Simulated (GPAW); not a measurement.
Computed results, one entry a study.

Screening of a field by 2H-WOS monolayer. The cell holds 3 atoms: 1 S, 1 W and 1 O. Its edges and angles: a = 2.990 Å, b = 2.990 Å, c = 16.813 Å, α = 90.0°, β = 90.0°, γ = 120.0°. Vacuum lies along c. The calculation used GPAW, PAW setups; slab in vacuum (and 2 further levels or steps) in GPAW 26.7.0, with mode pw, cutoff 500 eV, PBE, k mesh (12, 12), fermi-dirac smearing, smearing width 0.05 eV, nbands 160, dipole on, probe 4.8 Å, vac 7 Å in one of its runs. The work function, upper and lower face (Fermi level placed in the gap by the smearing) is 5.686 and 4.016 eV, the ionisation energy from the upper face (highest filled level on the mesh) is 6.50 eV and the electron affinity from the upper face (lowest empty Kohn-Sham level on the mesh) is 4.84 eV. The dipole along the normal is -0.0713 e Å and the induced dipole per field is 0.184 e Å per V/Å. The out-of-plane polarisability per area, α/(ε0 A) is 4.31 Å. It took 9 runs, 17 min in all on 1 thread of Arm Neoverse V1, shared host (the runs of this entry). The field induces 0.184 e Å per V/Å, a polarisable thickness α/(ε0 A) of 4.31 Å beside 2.81 Å between the outermost nuclei. A perfect conductor would give the distance between its two image planes; a dielectric of thickness t gives t(1 - 1/ε). The two faces differ by 1.7 eV, the step that the slab's dipole makes (e p/(ε0 A) gives 1.7 eV), so the dipole layer is needed. The levels nearest the Fermi level on the mesh lie 1.66 eV apart, so the slab is gapped there: the smearing puts the Fermi level inside the gap, and from either face the ionisation energy is the work function plus 0.82 eV. Both are Kohn-Sham levels on the mesh, and semilocal gaps are too small, so the affinity tends to come out too large and the ionisation energy too small. The relaxation of atoms and cell ran in a fully periodic cell without the dipole layer, so the atoms of this polar layer felt a small spurious field. The layer's cell and atoms come from the relaxation; spin-orbit coupling and temperature are left out.

[Hosts, paths, dates, database ids (printed as entryN), source tags and the programs' standing remarks are cut or masked in the printed files.]
